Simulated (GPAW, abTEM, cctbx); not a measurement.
# FeI2: the scripts behind a bonding study

Short scripts, each with its output. The structure was built from the CdI2 structure type, with a starting volume within about 10 % of a database entry's, and then relaxed; it need not be the stable form.

## 1. Relax the structure

```text
cell
1.0
     4.256416878    0.000000000    0.000000000
    -2.128208439    3.686165145    0.000000000
     0.000000000    0.000000000    6.744712760
Fe I
1 2
Direct
0.000000000 0.000000000 0.000000000
0.333333333 0.666666667 0.250000000
0.666666667 0.333333333 0.750000000
```

```python
from ase.constraints import FixSymmetry
from ase.filters import FrechetCellFilter
from ase.io import read, write
from ase.optimize import BFGS
from ase.parallel import parprint
from gpaw import GPAW, PW, FermiDirac

atoms = read("start.vasp")
atoms.set_initial_magnetic_moments([3, 0, 0])
atoms.set_constraint(FixSymmetry(atoms))
atoms.calc = GPAW(mode=PW(570), xc="PBE", kpts={"size": (4, 4, 2), "gamma": True},
                 occupations=FermiDirac(0.05), maxiter=120, symmetry={"tolerance": 1e-5}, txt="relax.txt")
BFGS(FrechetCellFilter(atoms), maxstep=0.15).run(fmax=0.03, steps=40)
parprint("cell  %.4f %.4f %.4f  %.2f %.2f %.2f" % tuple(atoms.cell.cellpar()))
parprint("volume %.3f A^3, largest force %.3f eV/A, largest stress %.2f GPa" % (atoms.get_volume(), abs(atoms.get_forces()).max(), 160.218 * abs(atoms.get_stress()).max()))
atoms.set_constraint()
write("relaxed.vasp", atoms, direct=True)
```

```console
$ OMP_NUM_THREADS=1 mpirun -n 4 gpaw python run.py > gpaw.log
```

```text
      Step        Energy          fmax
BFGS:    0      -12.067159        0.838458
BFGS:    1      -12.108780        0.767568
BFGS:    2      -12.246130        0.513391
BFGS:    3      -12.258444        0.223659
BFGS:    4      -12.260043        0.250173
BFGS:    5      -12.266904        0.306731
BFGS:    6      -12.274124        0.288982
BFGS:    7      -12.281509        0.169867
BFGS:    8      -12.283673        0.100876
BFGS:    9      -12.284655        0.115659
BFGS:   10      -12.286035        0.143184
BFGS:   11      -12.288941        0.166585
BFGS:   12      -12.293933        0.162085
BFGS:   13      -12.300135        0.106965
BFGS:   14      -12.304065        0.033726
BFGS:   15      -12.304646        0.010527
cell  4.0509 4.0509 7.6010  90.00 90.00 120.00
volume 108.018 A^3, largest force 0.006 eV/A, largest stress 0.05 GPa
```

Time: 1.8 min on 4 cores of Arm Neoverse V1 (shared host), peak memory 1.1 GiB.

## 2. Build the all-electron density and subtract free atoms

```text
cell
1.0
     4.050867090    0.000000000    0.000000000
    -2.025433540    3.508153810    0.000000000
     0.000000000    0.000000000    7.601011140
I Fe
2 1
Direct
0.333333330 0.666666670 0.211000860
0.666666670 0.333333330 0.788999140
0.000000000 0.000000000 0.000000000
```

```python
import numpy as np
from ase.io import read
from ase.units import Bohr
from gpaw import GPAW, PW, FermiDirac
from gpaw.calculator import GPAW as OldGPAW
from gpaw.mpi import serial_comm, world
from scipy.special import erfc
from scipy.spatial import cKDTree

atoms = read("cell.vasp")
atoms.set_initial_magnetic_moments([0, 0, 3])
atoms.calc = GPAW(mode=PW(450), xc="PBE", kpts={"size": (5, 5, 3), "gamma": True},
                 occupations=FermiDirac(0.05), maxiter=120, symmetry={"tolerance": 1e-5}, txt="scf.txt")
atoms.get_potential_energy()
rho = atoms.calc.get_all_electron_density(gridrefinement=2)
moments = atoms.get_magnetic_moments() if atoms.calc.get_number_of_spins() == 2 else np.zeros(len(atoms))
total = atoms.get_magnetic_moment() if moments.any() else 0.0
if world.rank == 0:
    free = OldGPAW(mode=PW(450), xc="PBE", txt=None, communicator=serial_comm)
    neutral = atoms.copy()
    neutral.set_initial_magnetic_moments(None)
    free.initialize(neutral)
    free.set_positions(neutral)
    drho = rho - free.get_all_electron_density(gridrefinement=2)
    # GPAW starts from confined atoms: exchange their smooth part for that of the datasets' free atoms
    h = np.stack(np.meshgrid(*[np.fft.fftfreq(n, 1 / n) for n in drho.shape], indexing="ij"), -1)
    gabs = np.linalg.norm(h @ atoms.cell.reciprocal(), axis=-1)
    tails = np.fft.fftn(free.get_pseudo_density(gridrefinement=2))
    g, form, v0 = np.linspace(0, gabs.max(), 1500), {}, 0
    for e in set(atoms.symbols):
        idx = atoms.symbols.search(e)
        d = free.setups[idx[0]].data
        r, w = d.rgd.r_g * Bohr, d.rgd.r_g**2 * d.rgd.dr_g
        j0 = np.sinc(2 * g[:, None] * r)
        smooth = sum(f * p**2 for f, p in zip(d.f_j, d.phit_jg)) + np.sqrt(4 * np.pi) * d.nct_g
        full = sum(f * p**2 for f, p in zip(d.f_j, d.phi_jg)) + np.sqrt(4 * np.pi) * d.nc_g
        phase = sum(np.exp(-2j * np.pi * h @ s) for s in atoms.get_scaled_positions()[idx])
        tails -= np.interp(gabs, g, j0 @ (smooth * w)) * phase * drho.size / atoms.get_volume()
        form[e] = j0 @ (full * w)
        v0 += 2 * np.pi / 3 * 14.3996 * (full * w * r**2).sum() * len(idx)  # V A^3
    tails *= 0.5 * erfc((gabs - 1.8) / 0.25)  # the tails differ at long wavelengths alone
    drho += np.fft.ifftn(tails).real  # crystal minus superposed spherical free atoms
    np.save("drho.npy", drho)
    dv = atoms.get_volume() / drho.size
    print("grid", drho.shape, " electrons %.3f" % (rho.sum() * dv), " moved by bonding %.3f e" % (abs(drho).sum() * dv / 2))
    pts = np.indices(drho.shape).reshape(3, -1).T / drho.shape @ atoms.cell
    shifts = (np.indices((3, 3, 3)).reshape(3, -1).T - 1) @ atoms.cell
    images = (atoms.positions[None] + shifts[:, None]).reshape(-1, 3)
    dist, idx = cKDTree(images).query(pts, k=4)
    out = drho.ravel()[dist[:, 0] > 0.5]
    print("deformation density beyond 0.5 A of the nuclei: max %.3f, min %.3f e/A^3" % (out.max(), out.min()))
    tie = dist < dist[:, :1] + 1e-4
    q = -np.bincount((idx % len(atoms))[tie], (drho.ravel()[:, None] / tie.sum(1, keepdims=True) * tie)[tie], len(atoms)) * dv
    print("atom        x       y       z   Voronoi charge  moment")
    for a, s, c, m in zip(atoms, atoms.get_scaled_positions(), q, moments):
        print("%-2s%-3d %7.4f %7.4f %7.4f %10.3f %10.2f" % (a.symbol, a.index + 1, *s, c, m))
    np.savez("free.npz", g=g, **form)
    print("mean inner potential of superposed free atoms %.3f V" % (v0 / atoms.get_volume()))
    print("total magnetic moment %.3f muB" % total)
```

```console
$ OMP_NUM_THREADS=1 mpirun -n 4 gpaw python run.py > gpaw.log
```

```text
grid (40, 40, 80)  electrons 132.000  moved by bonding 0.486 e
deformation density beyond 0.5 A of the nuclei: max 0.400, min -0.207 e/A^3
atom        x       y       z   Voronoi charge  moment
I 1    0.3333  0.6667  0.2110     -0.028       0.13
I 2    0.6667  0.3333  0.7890     -0.028       0.13
Fe3    0.0000  0.0000  0.0000      0.056       3.31
mean inner potential of superposed free atoms 12.675 V
total magnetic moment 4.000 muB
```

Time: 11 s.

## 3. Fourier-transform the difference

```python
from cctbx import adptbx, crystal, miller, xray
from cctbx.eltbx import tiny_pse
import numpy as np

cs = crystal.symmetry(unit_cell=(4.0509, 4.0509, 7.601, 90, 90, 120), space_group_symbol='Hall: -P 3 2"')  # P-3m1
atoms = [  # label, site, U (iso, or U11 U22 U33 U12 U13 U23 in A^2), occupancy
    ("I1", (1/3, 2/3, 0.211), 0.0000, 1),
    ("Fe1", (0, 0, 0), 0.0000, 1),
]
xs = xray.structure(crystal_symmetry=cs)
for label, site, u, occ in atoms:
    u = adptbx.u_cif_as_u_star(cs.unit_cell(), u) if isinstance(u, tuple) else u
    xs.add_scatterer(xray.scatterer(label, site=site, u=u, occupancy=occ))
xs.scattering_type_registry(table="wk1995")
drho = np.load("drho.npy")
T = np.array([[1, 0, 0], [0, 1, 0], [0, 0, 1]])  # conventional axes in terms of the primitive ones
dF = np.fft.ifftn(drho) * 108.01846  # electrons a conventional cell, indexed by primitive hkl
ms = miller.build_set(cs, anomalous_flag=False, d_min=0.9).sort("resolution")
iam = ms.structure_factors_from_scatterers(xs, algorithm="direct").f_calc()
p1 = xs.expand_to_p1()
z = np.array([tiny_pse.table(sc.scattering_type).atomic_number() for sc in p1.scatterers()])
x = np.array(p1.sites_frac())
free = np.load("free.npz")
print("static structure factors of the conventional cell: F in electrons, V (Mott-Bethe) in volts")
print("   h  k  l      d  |F| table  |F| free   |F| DFT   change   |V| free  |V| DFT  change %")
for h, d, table in list(zip(ms.indices(), ms.d_spacings().data(), iam.data()))[:16]:
    df = dF[tuple(np.rint(np.linalg.solve(T, h)).astype(int))]
    phase = np.exp(2j * np.pi * x @ h)
    f = sum(np.interp(1 / d, free["g"], free[sc.scattering_type]) * p for sc, p in zip(p1.scatterers(), phase))
    fz = (z * phase).sum()
    c = 14.3996 * d * d / (np.pi * cs.unit_cell().volume())
    v0, v1 = abs(fz - f) * c, abs(fz - f - df) * c
    print("%4d%3d%3d %7.4f %9.3f %9.3f %9.3f %8.3f %9.3f %8.3f %8s" % (h + (d, abs(table), abs(f), abs(f + df), abs(f + df) - abs(f), v0, v1, "%.1f" % (100 * (v1 / v0 - 1)) if v0 > 0.02 else "-")))
```

```console
$ python run.py
```

```text
static structure factors of the conventional cell: F in electrons, V (Mott-Bethe) in volts
   h  k  l      d  |F| table  |F| free   |F| DFT   change   |V| free  |V| DFT  change %
   0  0  1  7.6010    49.685    49.716    49.784    0.067     4.901    4.736     -3.4
   0  0  2  3.8005    60.417    60.447    60.420   -0.027     4.337    4.353      0.4
   1  0  0  3.5082    24.128    24.157    24.126   -0.031     1.485    1.501      1.1
   1  0  1  3.1853    65.385    65.460    65.484    0.025     4.501    4.490     -0.2
   1  0 -1  3.1853    86.584    86.596    86.729    0.133     6.717    6.660     -0.9
   1  0  2  2.5778    23.122    23.047    23.071    0.023     1.834    1.827     -0.4
   1  0 -2  2.5778    92.794    92.768    92.826    0.058     6.543    6.526     -0.3
   0  0  3  2.5337    36.880    37.000    37.039    0.039     2.204    2.194     -0.5
   1  0  3  2.0540    96.210    96.153    96.153   -0.001     5.994    5.994      0.0
   1  0 -3  2.0540     5.801     5.923     5.865   -0.058     0.111    0.122      9.3
   1  1  0  2.0255    97.474    97.417    97.402   -0.015     6.020    6.023      0.0
   1  1  1  1.9572    37.111    37.017    37.005   -0.012     2.389    2.391      0.1
   0  0  4  1.9002    60.917    60.836    60.768   -0.067     3.707    3.717      0.3
   1  1  2  1.7875    49.159    49.278    49.195   -0.083     2.474    2.485      0.5
   2  0  0  1.7541    20.219    20.322    20.342    0.019     0.872    0.869     -0.3
   2  0 -1  1.7092    54.268    54.371    54.252   -0.119     2.670    2.685      0.6
```

Time: 0.29 s on 1 core of Arm Neoverse V1 (shared host), peak memory 0.08 GiB.

## 4. Propagate a plane wave with and without the bonding term

```python
import abtem
import numpy as np
from ase.build import make_supercell
from ase.io import read

abtem.config.set({"dask.lazy": False, "fft": "fftw", "diagnostics.progress_bar": False})
M = [[-1, -2, 0], [0, 0, -1], [1, 0, 0]]  # rows: x, y and beam direction in the primitive cell's axes
unit = make_supercell(read("cell.vasp"), M)
unit.set_cell(list(unit.cell.lengths()) + [90, 90, 90], scale_atoms=True)
unit.positions[:, 2] += 0.5064  # keeps atomic planes off the slice boundaries
unit.wrap()
slab = unit * (2, 2, 144)
print(slab.get_chemical_formula(), "| box %.2f x %.2f x %.2f A" % tuple(slab.cell.lengths()))

# change of the potential by bonding, from the DFT deformation density (Poisson's equation term by term)
drho = np.load("drho.npy")
prim = read("cell.vasp")
h = np.stack(np.meshgrid(*[np.fft.fftfreq(n, 1 / n) for n in drho.shape], indexing="ij"), -1).reshape(-1, 3).astype(int)
g2 = ((h @ prim.cell.reciprocal()) ** 2).sum(1)
keep = (g2 > 0) & (g2 < 2.5**2)
shape = (201, 218, 24)
vg = np.zeros(shape, complex)
hm = h[keep] @ np.array(M).T
move = np.exp(-2j * np.pi * hm[:, 2] * (0.5064 / unit.cell[2, 2] - 0.5 / shape[2]))  # the same shift, sampled at mid-points
vg[tuple(hm.T % np.array(shape)[:, None])] = -14.3996 / np.pi * (np.fft.fftn(drho).ravel() / drho.size)[keep] / g2[keep] * move
dV = np.fft.ifftn(vg).real * vg.size
dV = dV.reshape(201, 218, 4, 6).mean(3) * unit.cell[2, 2] / 4  # V A, projected in each slice
dV = np.tile(dV.transpose(2, 0, 1), (144, 2, 2))


def build(atoms):
    p = abtem.Potential(atoms, gpts=(402, 436), slice_thickness=[slab.cell[2, 2] / 576] * 576,
                        parametrization="lobato", projection="infinite", exit_planes=48).build()
    p.array[:] += BONDING * dV
    return p


sigmas = {'I': 0.076, 'Fe': 0.086}  # r.m.s. displacement along each axis, A
u = np.array([sigmas[s] for s in slab.symbols])[:, None]
rng = np.random.default_rng(58)


def potentials():
    for _ in range(3):  # frozen phonons, one configuration at a time
        atoms = slab.copy()
        atoms.positions += u * rng.standard_normal((len(atoms), 3))
        atoms.wrap()
        yield build(atoms)


for label, BONDING in (("IAM", 0.0), ("DFT", 1.0)):
    print("=====", label)
    rng = np.random.default_rng(58)  # the same displacements for both
    potential = build(slab)
    print("grid", potential.gpts, "slices", potential.num_slices)
    thickness = potential.exit_thicknesses
    wave = abtem.PlaneWave(energy=100000)
    dp = np.mean([wave.multislice(p).diffraction_patterns(max_angle="valid").array for p in potentials()], axis=0)
    hkl = [(0, 0, 0), (0, 0, 1), (0, 0, 2), (0, 1, 0), (0, 1, 1), (0, 1, -1), (0, 1, 2)]
    nx, ny = dp.shape[-2:]
    print("intensity of each beam, fraction of the incident wave")
    print("  t (A)" + "".join("%9s" % " ".join(map(str, h)) for h in hkl) + "  diffuse    total")
    grid = np.zeros((nx, ny), bool)
    grid[nx // 2 % 2::2, ny // 2 % 2::2] = True
    for t, a in list(zip(thickness, dp))[1:]:
        idx = [np.rint(np.array(M) @ np.linalg.solve([[1, 0, 0], [0, 1, 0], [0, 0, 1]], h)).astype(int) for h in hkl]
        print("%7.1f" % t + "".join("%9.5f" % a[nx // 2 + i[0] * 2, ny // 2 + i[1] * 2] for i in idx) + "%9.4f%9.4f" % (a[~grid].sum(), a.sum()))
```

```console
$ python run.py
```

```text
Fe1152I2304 | box 14.03 x 15.20 x 583.32 A
===== IAM
grid (402, 436) slices 576
intensity of each beam, fraction of the incident wave
  t (A)    0 0 0    0 0 1    0 0 2    0 1 0    0 1 1   0 1 -1    0 1 2  diffuse    total
   48.6  0.68665  0.01656  0.00062  0.00206  0.01191  0.00089  0.00999   0.0720   0.9949
   97.2  0.57132  0.01705  0.01178  0.00633  0.01299  0.00526  0.01220   0.1155   0.9919
  145.8  0.63563  0.00776  0.01529  0.00392  0.00219  0.00465  0.00258   0.1510   0.9888
  194.4  0.54275  0.02501  0.01242  0.00215  0.00462  0.00154  0.00394   0.1853   0.9852
  243.1  0.42792  0.02454  0.02467  0.00649  0.00145  0.00458  0.00596   0.2235   0.9813
  291.7  0.41616  0.01731  0.02206  0.00451  0.00014  0.00160  0.00363   0.2641   0.9771
  340.3  0.39147  0.02535  0.01584  0.00231  0.00021  0.00052  0.00297   0.2926   0.9733
  388.9  0.32842  0.02327  0.01820  0.00445  0.00153  0.00049  0.00657   0.3232   0.9696
  437.5  0.30268  0.01643  0.01787  0.00404  0.00350  0.00019  0.01178   0.3509   0.9659
  486.1  0.29823  0.01880  0.01443  0.00192  0.00337  0.00067  0.01442   0.3731   0.9626
  534.7  0.26837  0.01694  0.01426  0.00145  0.00506  0.00115  0.01762   0.3897   0.9595
  583.3  0.24342  0.01428  0.01370  0.00135  0.00580  0.00344  0.01539   0.4067   0.9561
===== DFT
grid (402, 436) slices 576
intensity of each beam, fraction of the incident wave
  t (A)    0 0 0    0 0 1    0 0 2    0 1 0    0 1 1   0 1 -1    0 1 2  diffuse    total
   48.6  0.68952  0.01558  0.00061  0.00203  0.01177  0.00097  0.00986   0.0720   0.9949
   97.2  0.57205  0.01717  0.01137  0.00614  0.01358  0.00489  0.01224   0.1154   0.9919
  145.8  0.63957  0.00618  0.01537  0.00394  0.00229  0.00454  0.00256   0.1508   0.9888
  194.4  0.55916  0.02067  0.01134  0.00169  0.00458  0.00133  0.00348   0.1845   0.9853
  243.1  0.44342  0.02241  0.02235  0.00564  0.00188  0.00443  0.00555   0.2219   0.9814
  291.7  0.42997  0.01421  0.02096  0.00428  0.00010  0.00172  0.00353   0.2618   0.9773
  340.3  0.41457  0.02070  0.01427  0.00198  0.00018  0.00048  0.00261   0.2899   0.9736
  388.9  0.35255  0.02095  0.01578  0.00372  0.00140  0.00054  0.00575   0.3190   0.9699
  437.5  0.32120  0.01381  0.01677  0.00385  0.00360  0.00015  0.01107   0.3460   0.9663
  486.1  0.31784  0.01549  0.01382  0.00181  0.00351  0.00076  0.01348   0.3682   0.9631
  534.7  0.28906  0.01509  0.01317  0.00120  0.00483  0.00119  0.01590   0.3843   0.9600
  583.3  0.25910  0.01204  0.01348  0.00116  0.00573  0.00344  0.01423   0.4010   0.9567
```

Time: 3.4 min.

[Outputs are excerpts: Python notices, other lines and further rows are left out; steps that failed or that the build refused (PBEsol, TPSS) are not shown.]

[Logs are printed without paths, hosts, clocks, repeated set-up lines and the standing remarks that a program may print on its own settings, such as how far it seeks lower states.]
